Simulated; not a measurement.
```
Lattice dynamics of MgI2 (model cell, started as fluorite)
1.0
     0.00000    3.70745    3.70745
     3.70745    0.00000    3.70745
     3.70745    3.70745    0.00000
Mg I
1 2
Direct
  0.00000 0.00000 0.00000
  0.25000 0.25000 0.25000
  0.75000 0.75000 0.75000
# method: DFT PBEsol, scalar-relativistic, plane waves, PAW
# program: unnamed code
# settings of one run: cutoff 420 eV, 12×12×12 k-mesh, 2×2×2 q-mesh, fixed occupations
# cost: 2 runs, 8.2 min in all on 4 threads of Intel Xeon Platinum 8488C (Sapphire Rapids), shared host (the runs of this entry)
# notes: The structure was built from a prototype and need not be the compound’s stable phase. The program’s warnings: phonon interpolation lacks quadrupole term and vibrations at or below zero. The program warns that the interpolation holds no quadrupole term, so branches close to Γ can be off in this crystal. Spin-orbit coupling is left out, which can matter for the heavy elements here. The starting cell was built on a prototype and not taken from a measurement, so the phase need not exist. With the macroscopic field of the longitudinal modes the top of the zone-centre spectrum lies at 188 cm⁻¹, against 84 cm⁻¹ without it. [rest of the remark cut]
# space group (within 0.01 Å): Fm-3m
# volume per atom: 34.0 Å³
# gap on the k-mesh: 0.640 eV
# highest optical mode at the zone centre (no LO-TO term): 84.3 cm⁻¹
# top of the zone-centre spectrum with the field: 188 cm⁻¹
# lowest optical zone-centre mode: 41.9 cm⁻¹
# mean high-frequency dielectric constant: 5.49
# mean static dielectric constant: 110
# largest Born charge (third of the trace): 2.91 e
# lowest mode on the q mesh (acoustic modes at Γ apart): -96.0 cm⁻¹
# highest frequency on the path or at a solved wavevector: 200 cm⁻¹
# imaginary modes on the 2×2×2 q mesh: yes
```

[Logs are printed without paths, hosts, clocks, repeated set-up lines and the standing remarks that a program may print on its own settings, such as how far it seeks lower states.]

[Hosts, paths, dates, database ids (printed as entryN), source tags and the programs' standing remarks are cut or masked in the printed files.]
